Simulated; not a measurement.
# Simulated STM of Ni monolayer on Ta(110), started ferromagnetic

What would an STM show on Ni monolayer on Ta(110), started ferromagnetic at several biases?

Program: an electronic-structure code. Level of theory: plane-wave DFT, PBE, built-in PAW, in the first sound run; inputs show where later runs differ. Results are calculated unless marked as measured.

**1. The starting structure**

The cell holds 10 atoms: 8 Ta and 2 Ni. Its edges and angles: a = 4.681 Å, b = 3.310 Å, c = 25.982 Å, α = 90.0°, β = 90.0°, γ = 90.0°. Vacuum lies along c.

As a file:

```cif
data_structure
_symmetry_space_group_name_H-M 'P 1'
_symmetry_Int_Tables_number 1
_cell_length_a 4.6810
_cell_length_b 3.3100
_cell_length_c 25.9821
_cell_angle_alpha 90.000
_cell_angle_beta 90.000
_cell_angle_gamma 90.000
_cell_volume 402.57
loop_
_atom_site_label
_atom_site_type_symbol
_atom_site_fract_x
_atom_site_fract_y
_atom_site_fract_z
_atom_site_occupancy
Ta1 Ta 0.00000 0.00000 0.32715 1
Ta2 Ta 0.50000 0.50000 0.32715 1
Ta3 Ta 0.00000 0.50000 0.41723 1
Ta4 Ta 0.50000 0.00000 0.41723 1
Ta5 Ta 0.00000 0.00000 0.50731 1
Ta6 Ta 0.50000 0.50000 0.50731 1
Ta7 Ta 0.00000 0.50000 0.59739 1
Ta8 Ta 0.50000 0.00000 0.59739 1
Ni9 Ni 0.00000 0.00000 0.67285 1
Ni10 Ni 0.50000 0.50000 0.67285 1
```

**2. Relaxation**

The structure is relaxed first, because levels and dipoles at a surface follow the positions of the outer atoms.

The input, input.yaml:

```yaml
crystal:
  lattice:
    - [4.6810468915, 0.0, 0.0]
    - [0.0, 3.31, 0.0]
    - [0.0, 0.0, 25.9821029176]
  atoms:
    - { symbol: Ta, position: [0.0, 0.0, 0.3271482692] }
    - { symbol: Ta, position: [0.5, 0.5, 0.3271482692] }
    - { symbol: Ta, position: [0.0, 0.5, 0.4172304097] }
    - { symbol: Ta, position: [0.5, 0.0, 0.4172304097] }
    - { symbol: Ta, position: [0.0, 0.0, 0.5073125502] }
    - { symbol: Ta, position: [0.5, 0.5, 0.5073125502] }
    - { symbol: Ta, position: [0.0, 0.5, 0.5973946907] }
    - { symbol: Ta, position: [0.5, 0.0, 0.5973946907] }
    - { symbol: Ni, position: [0.0, 0.0, 0.6728517308], spin: 3.0 }
    - { symbol: Ni, position: [0.5, 0.5, 0.6728517308], spin: 3.0 }
magnetization:
  spin_polarized: true
kpoints:
  mp_grid: { grid: [6, 8, 1] }
hamiltonian:
  xc: pbe
scf:
  occupations: { method: fermi_dirac, width: 0.1 }
  convergence: { dr2_threshold: 1.0e-08 }
efield:
  axis: 3
  dipole_correction: true
  ramp_position: 0.97
  ramp_width: 0.06
relax:
  f_tol: 0.015
  max_steps: 90
  constraints: [{ sites: [0, 1, 2, 3] }]
output:
  write_potential: true
  write_density: true
  volumetric_format: npy
```

Command:

```console
> dft run input.yaml --threads 4 --pin off --max-ram 6144MiB --backend cpu --events-out ev --progress --plain --runs-dir out
```

Numbers of over 12 decimals in the logs are rounded to 6 here.

What it wrote:

```text
Warning: where an SCF of this run starts from atoms to list the orders of its open shells, Ni (sites 8, 9, from 0) starts with 2.00 μB on its 3d shell, in the place of the 3.00 μB that the deck gives it: its open shells can hold no more by Hund's first rule. To start from spheres of the given moment, type scf.initial_density.shell_occupations: []
Engine: dft, x86_64-unknown-linux-gnu
Pseudopotentials: kind: paw
Pseudopotential: Ta, paw, valence charge 13, recommended cutoff 420 eV (normal), Ta.paw
Pseudopotential: Ni, paw, valence charge 18, recommended cutoff 420 eV (normal), Ni.paw
Functional definition: PBE
  parameter kappa = 0.804
  parameter beta = 0.066725
  exchange = pbe_x(kappa = kappa, mu = beta*pi^2/3)
  correlation = pbe_c(beta = beta)
Crystal: 10 atoms, lattice volume = 402.574 Å³
Basis set: ecut = 420 eV, 7923 PW (Γ), exchange–correlation on 64×48×360 points (8 copies of the dense FFT grid, shifted against one another)
Bands: 88, of which v1, the nominal top of the filled ones, is band 70 counted from 1 (69 counted from 0)
Symmetry: 8 space group operations
k-points: 20 of 48
Non-local potential: Ta, projectors of the file, l = 0: 3, l = 1: 2, l = 2: 2, l = 3: 1
Non-local potential: Ni, projectors of the file, l = 0: 3, l = 1: 2, l = 2: 3, l = 3: 1
PAW form: soft (Blöchl's): semilocal exchange-correlation on the pseudo side does not see the compensation charge
PAW one-centre angular grid: Ta, 590 points (default); XC on 64 Gauss nodes
PAW one-centre angular grid: Ni, 590 points (default); XC on 64 Gauss nodes
Initial density: superposition of atomic densities (neutral atoms: chi_scale 0, normalization atom)
Starting moments: Σ|m| = 6 μB on 2 of 10 sites
Initial wavefunctions: pseudopotential atomic-orbital guess
Functional: x = pbe(κ = 0.804, μ = 0.219515), c = pbe(β = 0.066725)
SCF iter   1: F=—  HF=-91136.404556 eV  |F-HF|=—  |Δ(HF+E_count)|=         —  Δρ=2.70e-2 (↑2.70e-2 ↓2.11e-2)  dr2=9.99e1  dr2_m=6.39e-1  M=2.808 μB ∫|m|=3.327 μB  β_m=1.00  ethr=3.10e-3  p=0.000 e·Å  D=1.80e-7 V/Å  ΔV_dip=-0.00 eV  dr2_dipole=5.17e-1  V_vac-E_F(+/−)=7.46/7.46 eV  ⟨swp⟩=8.7  Hψ=15990  notcnv=0  defer=1
Mixer restart at iter 1: flushing history
efield: sawtooth ramp at fractional position 0.9700 (set: `efield.ramp_position`, or a place that a band, a saddle search or an elastic batch's reference lends), width 0.0600; the density the first Hamiltonian is built on has a dipole p = 0.000 e·Å; the dipole correction subtracts the counter field D = 1.80e-7 V/Å, which shifts the + side's vacuum level by -0.00 eV against the − side's; the planar-averaged density in the ramp window peaks in size at 7.1e-6 e/Å³
preconditioner: auto → LDOS  [metal: Δε(μ)=0.005 eV  Ē_g=4.766 eV  σ=0.100 eV  W_gap=0.01  n_scr=70 (ndim 8)  ℏωp=14.3 eV  f_vac=0.505  D(μ)=12.05/eV (n_scr^D=74)]
spin=Collinear: LDOS preconditioning applied to the charge; magnetization (m = ρ↑ − ρ↓) channel mixes plain (no charge-response kernel on spin).
SCF iter   2: F=—  HF=-91133.224829 eV  |F-HF|=—  |Δ(HF+E_count)|=    3.18e0  Δρ=1.79e-2 (↑1.79e-2 ↓1.25e-2)  dr2=3.73e1  dr2_m=1.17e-1  M=2.431 μB ∫|m|=3.138 μB  β_m=0.48  ethr=3.10e-3  p=0.060 e·Å  D=2.68e-2 V/Å  ΔV_dip=-0.70 eV  dr2_dipole=6.97e-1  V_vac-E_F(+/−)=5.69/6.38 eV  ⟨swp⟩=3.4  Hψ=6088  notcnv=0  defer=93
density mixer auto → msr1: a metal under ldos (density of states about μ 2.18 of a free-electron gas's, 70 screened modes)
SCF iter   3: F=—  HF=-91132.544638 eV  |F-HF|=—  |Δ(HF+E_count)|=   6.80e-1  Δρ=1.15e-2 (↑4.95e-3 ↓1.15e-2)  dr2=2.09e0  dr2_m=1.75e-1  M=1.557 μB ∫|m|=2.384 μB  β_m=0.64  ethr=3.10e-3  p=0.089 e·Å  D=4.00e-2 V/Å  ΔV_dip=-1.04 eV  dr2_dipole=2.08e-1  V_vac-E_F(+/−)=3.54/4.58 eV  ⟨swp⟩=4.8  Hψ=6783  notcnv=0  defer=98
SCF iter   4: F=—  HF=-91133.253176 eV  |F-HF|=—  |Δ(HF+E_count)|=   7.09e-1  Δρ=9.66e-3 (↑9.66e-3 ↓7.70e-3)  dr2=2.04e-1  dr2_m=2.68e-1  M=1.303 μB ∫|m|=1.976 μB  β_m=0.82  ethr=1.49e-3  p=0.082 e·Å  D=3.70e-2 V/Å  ΔV_dip=-0.96 eV  dr2_dipole=1.04e-1  V_vac-E_F(+/−)=3.89/4.85 eV  ⟨swp⟩=3.8  Hψ=5508  notcnv=0  defer=85
SCF iter   5: F=—  HF=-91133.806864 eV  |F-HF|=—  |Δ(HF+E_count)|=         —  Δρ=2.26e-2 (↑7.84e-3 ↓2.26e-2)  dr2=7.32e-1  dr2_m=8.42e-1  M=0.347 μB ∫|m|=0.703 μB  β_m=0.82  ethr=1.46e-4  p=0.067 e·Å  D=3.01e-2 V/Å  ΔV_dip=-0.78 eV  dr2_dipole=7.11e-2  V_vac-E_F(+/−)=3.99/4.77 eV  ⟨swp⟩=3.1  Hψ=7705  notcnv=0  defer=85
SCF iter   6: F=—  HF=-91133.919895 eV  |F-HF|=—  |Δ(HF+E_count)|=   1.13e-1  Δρ=1.09e-2 (↑1.09e-2 ↓6.20e-3)  dr2=1.41e0  dr2_m=3.19e-2  M=0.013 μB ∫|m|=0.089 μB  β_m=0.71  ethr=1.46e-4  p=0.061 e·Å  D=2.76e-2 V/Å  ΔV_dip=-0.72 eV  dr2_dipole=1.42e-1  V_vac-E_F(+/−)=3.63/4.34 eV  ⟨swp⟩=3.3  Hψ=6489  notcnv=0  defer=90
SCF iter   7: F=—  HF=-91133.736913 eV  |F-HF|=—  |Δ(HF+E_count)|=   1.83e-1  Δρ=2.83e-3 (↑2.83e-3 ↓2.12e-3)  dr2=5.90e-1  dr2_m=2.05e-3  M=0.062 μB ∫|m|=0.146 μB  β_m=0.63  ethr=1.46e-4  p=0.078 e·Å  D=3.52e-2 V/Å  ΔV_dip=-0.91 eV  dr2_dipole=2.63e-3  V_vac-E_F(+/−)=3.58/4.49 eV  ⟨swp⟩=2.5  Hψ=7251  notcnv=0  defer=93
SCF iter   8: F=—  HF=-91133.718656 eV  |F-HF|=—  |Δ(HF+E_count)|=   1.83e-2  Δρ=1.71e-3 (↑1.71e-3 ↓1.39e-3)  dr2=4.55e-2  dr2_m=8.36e-3  M=0.065 μB ∫|m|=0.135 μB  β_m=0.82  ethr=1.46e-4  p=0.070 e·Å  D=3.15e-2 V/Å  ΔV_dip=-0.82 eV  dr2_dipole=1.45e-3  V_vac-E_F(+/−)=3.85/4.66 eV  ⟨swp⟩=2.6  Hψ=5239  notcnv=0  defer=88
SCF iter   9: F=—  HF=-91133.718022 eV  |F-HF|=—  |Δ(HF+E_count)|=   6.34e-4  Δρ=6.27e-4 (↑3.60e-4 ↓6.27e-4)  dr2=5.61e-3  dr2_m=8.73e-5  M=-0.004 μB ∫|m|=0.019 μB  β_m=0.86  ethr=3.25e-5  p=0.063 e·Å  D=2.81e-2 V/Å  ΔV_dip=-0.73 eV  dr2_dipole=4.64e-4  V_vac-E_F(+/−)=4.02/4.75 eV  ⟨swp⟩=2.0  Hψ=4507  notcnv=0  defer=87
SCF iter  10: F=—  HF=-91133.718124 eV  |F-HF|=—  |Δ(HF+E_count)|=   1.02e-4  Δρ=4.17e-4 (↑4.17e-4 ↓2.15e-4)  dr2=1.73e-3  dr2_m=3.31e-4  M=-0.008 μB ∫|m|=0.018 μB  β_m=0.70  ethr=4.01e-6  p=0.060 e·Å  D=2.71e-2 V/Å  ΔV_dip=-0.71 eV  dr2_dipole=1.07e-6  V_vac-E_F(+/−)=4.07/4.77 eV  ⟨swp⟩=2.2  Hψ=4710  notcnv=0  defer=87
SCF iter  11: F=—  HF=-91133.718015 eV  |F-HF|=—  |Δ(HF+E_count)|=   1.09e-4  Δρ=1.22e-4 (↑6.34e-5 ↓1.22e-4)  dr2=1.83e-5  dr2_m=3.07e-5  M=-0.000 μB ∫|m|=0.004 μB  β_m=0.85  ethr=1.24e-6  p=0.062 e·Å  D=2.77e-2 V/Å  ΔV_dip=-0.72 eV  dr2_dipole=2.67e-7  V_vac-E_F(+/−)=4.04/4.76 eV  ⟨swp⟩=2.0  Hψ=4520  notcnv=0  defer=87
[...]
SCF iter   3: F=—  HF=-91133.801538 eV  |F-HF|=—  |Δ(HF+E_count)|=   2.65e-2  Δρ=4.25e-4 (↑4.25e-4 ↓4.17e-4)  dr2=2.56e-3  dr2_m=1.59e-4  M=-0.003 μB ∫|m|=0.006 μB  β_m=0.57  ethr=1.26e-5  p=0.060 e·Å  D=2.69e-2 V/Å  ΔV_dip=-0.70 eV  dr2_dipole=8.53e-4  V_vac-E_F(+/−)=4.07/4.76 eV  ⟨swp⟩=2.0  Hψ=6270  notcnv=0  defer=80
SCF iter   4: F=—  HF=-91133.801238 eV  |F-HF|=—  |Δ(HF+E_count)|=   3.00e-4  Δρ=1.25e-4 (↑1.21e-4 ↓1.25e-4)  dr2=1.62e-4  dr2_m=8.87e-6  M=-0.002 μB ∫|m|=0.004 μB  β_m=0.51  ethr=1.83e-6  p=0.061 e·Å  D=2.75e-2 V/Å  ΔV_dip=-0.72 eV  dr2_dipole=6.32e-8  V_vac-E_F(+/−)=4.05/4.77 eV  ⟨swp⟩=2.4  Hψ=5037  notcnv=0  defer=80
SCF iter   5: F=—  HF=-91133.801222 eV  |F-HF|=—  |Δ(HF+E_count)|=   1.57e-5  Δρ=5.35e-5 (↑5.35e-5 ↓4.58e-5)  dr2=5.74e-5  dr2_m=3.28e-6  M=-0.002 μB ∫|m|=0.003 μB  β_m=0.54  ethr=1.16e-7  p=0.061 e·Å  D=2.74e-2 V/Å  ΔV_dip=-0.71 eV  dr2_dipole=1.14e-5  V_vac-E_F(+/−)=4.05/4.77 eV  ⟨swp⟩=3.0  Hψ=5830  notcnv=0  defer=80
SCF iter   6: F=—  HF=-91133.801229 eV  |F-HF|=—  |Δ(HF+E_count)|=   6.21e-6  Δρ=2.62e-5 (↑2.62e-5 ↓1.91e-5)  dr2=6.23e-6  dr2_m=8.30e-7  M=-0.001 μB ∫|m|=0.002 μB  β_m=0.49  ethr=4.10e-8  p=0.061 e·Å  D=2.74e-2 V/Å  ΔV_dip=-0.71 eV  dr2_dipole=2.84e-7  V_vac-E_F(+/−)=4.06/4.77 eV  ⟨swp⟩=1.8  Hψ=3934  notcnv=0  defer=80
SCF iter   7: F=—  HF=-91133.801230 eV  |F-HF|=—  |Δ(HF+E_count)|=   1.35e-6  Δρ=1.20e-5 (↑1.20e-5 ↓5.94e-6)  dr2=6.75e-7  dr2_m=2.44e-7  M=-0.000 μB ∫|m|=0.001 μB  β_m=0.71  ethr=4.45e-9  p=0.061 e·Å  D=2.74e-2 V/Å  ΔV_dip=-0.71 eV  dr2_dipole=1.83e-7  V_vac-E_F(+/−)=4.06/4.77 eV  ⟨swp⟩=2.0  Hψ=4854  notcnv=0  defer=80
SCF iter   8: F=—  HF=-91133.801231 eV  |F-HF|=—  |Δ(HF+E_count)|=   7.17e-7  Δρ=3.78e-6 (↑3.78e-6 ↓2.22e-6)  dr2=3.48e-8  dr2_m=3.08e-8  M=-0.000 μB ∫|m|=0.000 μB  β_m=0.85  ethr=4.82e-10  p=0.061 e·Å  D=2.74e-2 V/Å  ΔV_dip=-0.71 eV  dr2_dipole=2.93e-10  V_vac-E_F(+/−)=4.06/4.77 eV  ⟨swp⟩=2.1  Hψ=5333  notcnv=0  defer=80
SCF iter   9: F=—  HF=-91133.801231 eV  |F-HF|=—  |Δ(HF+E_count)|=   7.14e-8  Δρ=7.12e-7 (↑4.30e-7 ↓7.12e-7)  dr2=8.82e-9  dr2_m=5.93e-10  M=-0.000 μB ∫|m|=0.000 μB  β_m=0.85  ethr=2.49e-11  p=0.061 e·Å  D=2.74e-2 V/Å  ΔV_dip=-0.71 eV  dr2_dipole=8.74e-12  V_vac-E_F(+/−)=4.06/4.77 eV  ⟨swp⟩=3.1  Hψ=6869  notcnv=0  defer=80
SCF iter  10: F=-91133.801231 eV  HF=-91133.801231 eV  |F-HF|=2.33e-10  |Δ(HF+E_count)|=   6.42e-9  Δρ=2.09e-7 (↑1.56e-7 ↓2.09e-7)  dr2=8.26e-10  dr2_m=1.66e-11  M=-0.000 μB ∫|m|=0.000 μB  ethr=6.30e-12  p=0.061 e·Å  D=2.74e-2 V/Å  ΔV_dip=-0.71 eV  dr2_dipole=4.28e-11  V_vac-E_F(+/−)=4.06/4.77 eV  ⟨swp⟩=7.3  Hψ=23263  notcnv=0
the starting moments were not kept: the SCF closed with an absolute magnetisation of 1.7e-5 μB, where they sum to 6 μB in size (2 sites). That is at most 0.1 of that sum. Measured as dr2_m measures the in/out step, that magnetisation stands 1.9e-11 eV from none, at or under the dr2_threshold of 1.0e-8 eV: it is no larger than a step whose dr2_m would equal this threshold.
SCF 4 converged in 10 iterations: F = -91133.801231 eV  dr2 = 8.26e-10
relax step   4: F+E_penalty+E_count = -91133.80123067 eV  Δ(F+E_penalty+E_count) = -1.596e-3 eV  max|allowed force component| = 1.712e-3 eV/Å  Δτ_max = 0.0209 Å  (10 SCF iters, accepted)
NSCF: frozen V_eff on 20 k-points
the band table was solved once a step of the walk had ended and its energy, with any forces and stress, was formed, with the checks that follow a solve (17253 applications of the Hamiltonian). They found nothing against the state; the energy, forces and stress were not computed again (output.eigenvalues in the input reference)
WARN: The input density's exchange-correlation potential varies sharply where the density is thin. Do not read a vacuum level from v_tot or v_xc, or from such a field of the output density. On a cell that repeats whose density bears no net charge and no dipole along the vacuum's axis use v_es (v_loc + v_h of the components); under efield.dipole_correction with no amplitude use v_es + v_field, which holds any external [...]
SCF converged after 10 iterations
Magnetization: -0.0000 μB (70.0000 up, 70.0000 down)
Absolute magnetization: 0.0000 μB (∫|ρ↑−ρ↓|, with the PAW one-centre terms)
Spin contamination: 0.0000 ħ² per cell (⟨S²⟩ above its minimum at these occupations)
Per-site moments (μB) at R_I (Å): [(-3.885201288442484e-7, 1.182449), (-3.885201288442484e-7, 1.182449), (-3.9649646545109097e-7, 1.180069), (-3.964964654510909e-7, 1.180069), (-7.64625188048343e-7, 1.180069), (-7.646251880483429e-7, 1.180069), (-1.1696398896614761e-6, 1.024003), (-1.1696398896614755e-6, 1.024003), (-1.1259353069234502e-6, 1.024003), (-1.1259353069234502e-6, 1.024003)]
Free energy (F): -91133.801231 eV
Harris-Foulkes:  -91133.801231 eV  (|F-HF|=2.33e-10)
Internal energy: -91133.400214 eV  (E = F + TS)
E sigma→0 (E₀):  -91133.600722 eV
Entropy (-TS):   -0.401017 eV (-40.102 meV/atom)
Fermi energy:    5.224536 eV
Dipole field:    D = 0.027385 V/Å  (p = 0.060926 e·Å, saw-weighted, corrected)
Work function:   Φ+ = 4.0574 eV   Φ− = 4.7689 eV
Levels:          The Fermi level and band energies are counted from a zero that moves with the ramp; work functions are not
--- Per-component energies (eV) ---
  E_band       = -3258.714854
  E_kinetic    = 3483.827712
  E_local      = -171790.389223  (includes V_loc(G=0)·N_el)
  E_nonlocal   = 1401.930681
  E_hartree    = 83730.610139
  E_xc         = -1908.477200
  E_vxc        = -1839.087097  (∫ρ·V_xc dr)
  E_paw        = -70443.204863  (= ΣΔE_a)
  E_vpaw       = -1974.707084  (= ΣTr[D̂ρ^β])
  E_aug_tail   = 0.002082  (compensation charges beyond the density's cutoff)
  E_efield     = 0.000834  (sawtooth field / dipole correction)
  E_vefield    = -1.518760  (∫n·V_field dr)
  E_ewald      = 64392.299622
  E_smearing   = -0.401017  (= −TS)
  E_closure    = 0.000000  (closes the sum)
  Σ components = -91133.801231   (vs F -91133.801231, Δ=0.00e0)
--- Forces (eV/Å), atoms counted from 1 ---
  atom   1  Ta     0.00000000     0.00000000     0.41896983
  atom   2  Ta     0.00000000     0.00000000     0.41896983
  atom   3  Ta     0.00000000     0.00000000    -0.41486772
  atom   4  Ta     0.00000000     0.00000000    -0.41486772
  atom   5  Ta     0.00000000    -0.00000000    -0.00094112
  atom   6  Ta     0.00000000    -0.00000000    -0.00094112
  atom   7  Ta     0.00000000     0.00000000    -0.00144619
  atom   8  Ta     0.00000000     0.00000000    -0.00144619
  atom   9  Ni     0.00000000    -0.00000000    -0.00171189
  atom  10  Ni     0.00000000    -0.00000000    -0.00171189
  max |Σ_I F_I| component: 5.82e-6 eV/Å
--- Band table (eV; the first three rows and the last of 40) ---
  k-point 0 ↑: bands = [... 66 lower, 4.9557, 5.4829, 5.6124, 5.6851, 5.7325, 5.9391, 6.1101, 6.3883, ... 14 higher]
  k-point 1 ↑: bands = [... 66 lower, 4.9161, 5.1180, 5.1509, 5.5548, 5.5885, 5.8753, 6.0670, 6.3233, ... 14 higher]
  k-point 2 ↑: bands = [... 66 lower, 4.7116, 4.7255, 4.8028, 5.1741, 5.3296, 5.4951, 5.6596, 6.2449, ... 14 higher]
  k-point 19 ↓: bands = [... 66 lower, 4.9394, 4.9394, 5.2637, 5.2637, 5.8239, 5.8239, 6.1089, 6.1089, ... 14 higher]
--- Relaxed structure (4 steps of the walk, 4 accepted, 0 SCFs on fresh bases) ---
  F+E_penalty+E_count = -91133.80123067 eV   max|allowed force component| = 1.712e-3 eV/Å
  atoms:
    - { symbol: Ta, position: [0.0, 0.0, 0.3271482692] }
    - { symbol: Ta, position: [0.5, 0.500000, 0.3271482692] }
    - { symbol: Ta, position: [0.0, 0.500000, 0.417230] }
    - { symbol: Ta, position: [0.5, 0.0, 0.417230] }
    - { symbol: Ta, position: [0, 0, 0.507040] }
    - { symbol: Ta, position: [0.5, 0.500000, 0.507040] }
    - { symbol: Ta, position: [0, 0.500000, 0.597359] }
    - { symbol: Ta, position: [0.5, 0, 0.597359] }
    - { symbol: Ni, position: [0, 0, 0.668572] }
    - { symbol: Ni, position: [0.5, 0.500000, 0.668572] }
```

Wall time 59 s (4 threads of AMD EPYC 9B45 (Zen 5), shared host); peak memory 1.7 GiB.

The steps of the relaxation:

| step | energy less that of the first step (eV) | largest force component (eV/Å) |
| --- | --- | --- |
| 1 | 0.0000 | 0.7114 |
| 2 | -0.0812 | 0.0993 |
| 3 | -0.0816 | 0.0556 |
| 4 | -0.0832 | 0.0017 |

The run keeps the 8 symmetry operations that it works with, so distortions that break them were not tested.

The atoms that moved most (Å):

| atom | dx | dy | dz | length |
| --- | --- | --- | --- | --- |
| Ni9 | 0.000 | 0.000 | -0.111 | 0.111 |
| Ni10 | 0.000 | 0.000 | -0.111 | 0.111 |
| Ta5 | 0.000 | 0.000 | -0.007 | 0.007 |
| Ta6 | 0.000 | 0.000 | -0.007 | 0.007 |

Numbers from this step:

- energy at zero smearing: -91133.6007 eV
- work function, upper face: 4.057 eV
- work function, lower face: 4.769 eV
- dipole along the normal: 0.06093 e·Å
- step between the vacuum levels: -0.7115 eV

The relaxation took 4 steps and lowered the energy by 0.083 eV; the largest force on the free atoms ends at 0.0017 eV/Å.

The work function of the upper face is 4.06 eV.

(Continued in part 2 of 4.)

[Logs are printed without paths, hosts, clocks, repeated set-up lines and the standing remarks that a program may print on its own settings, such as how far it seeks lower states.]

[Hosts, paths, dates, database ids (printed as entryN), source tags and the programs' standing remarks are cut or masked in the printed files.]
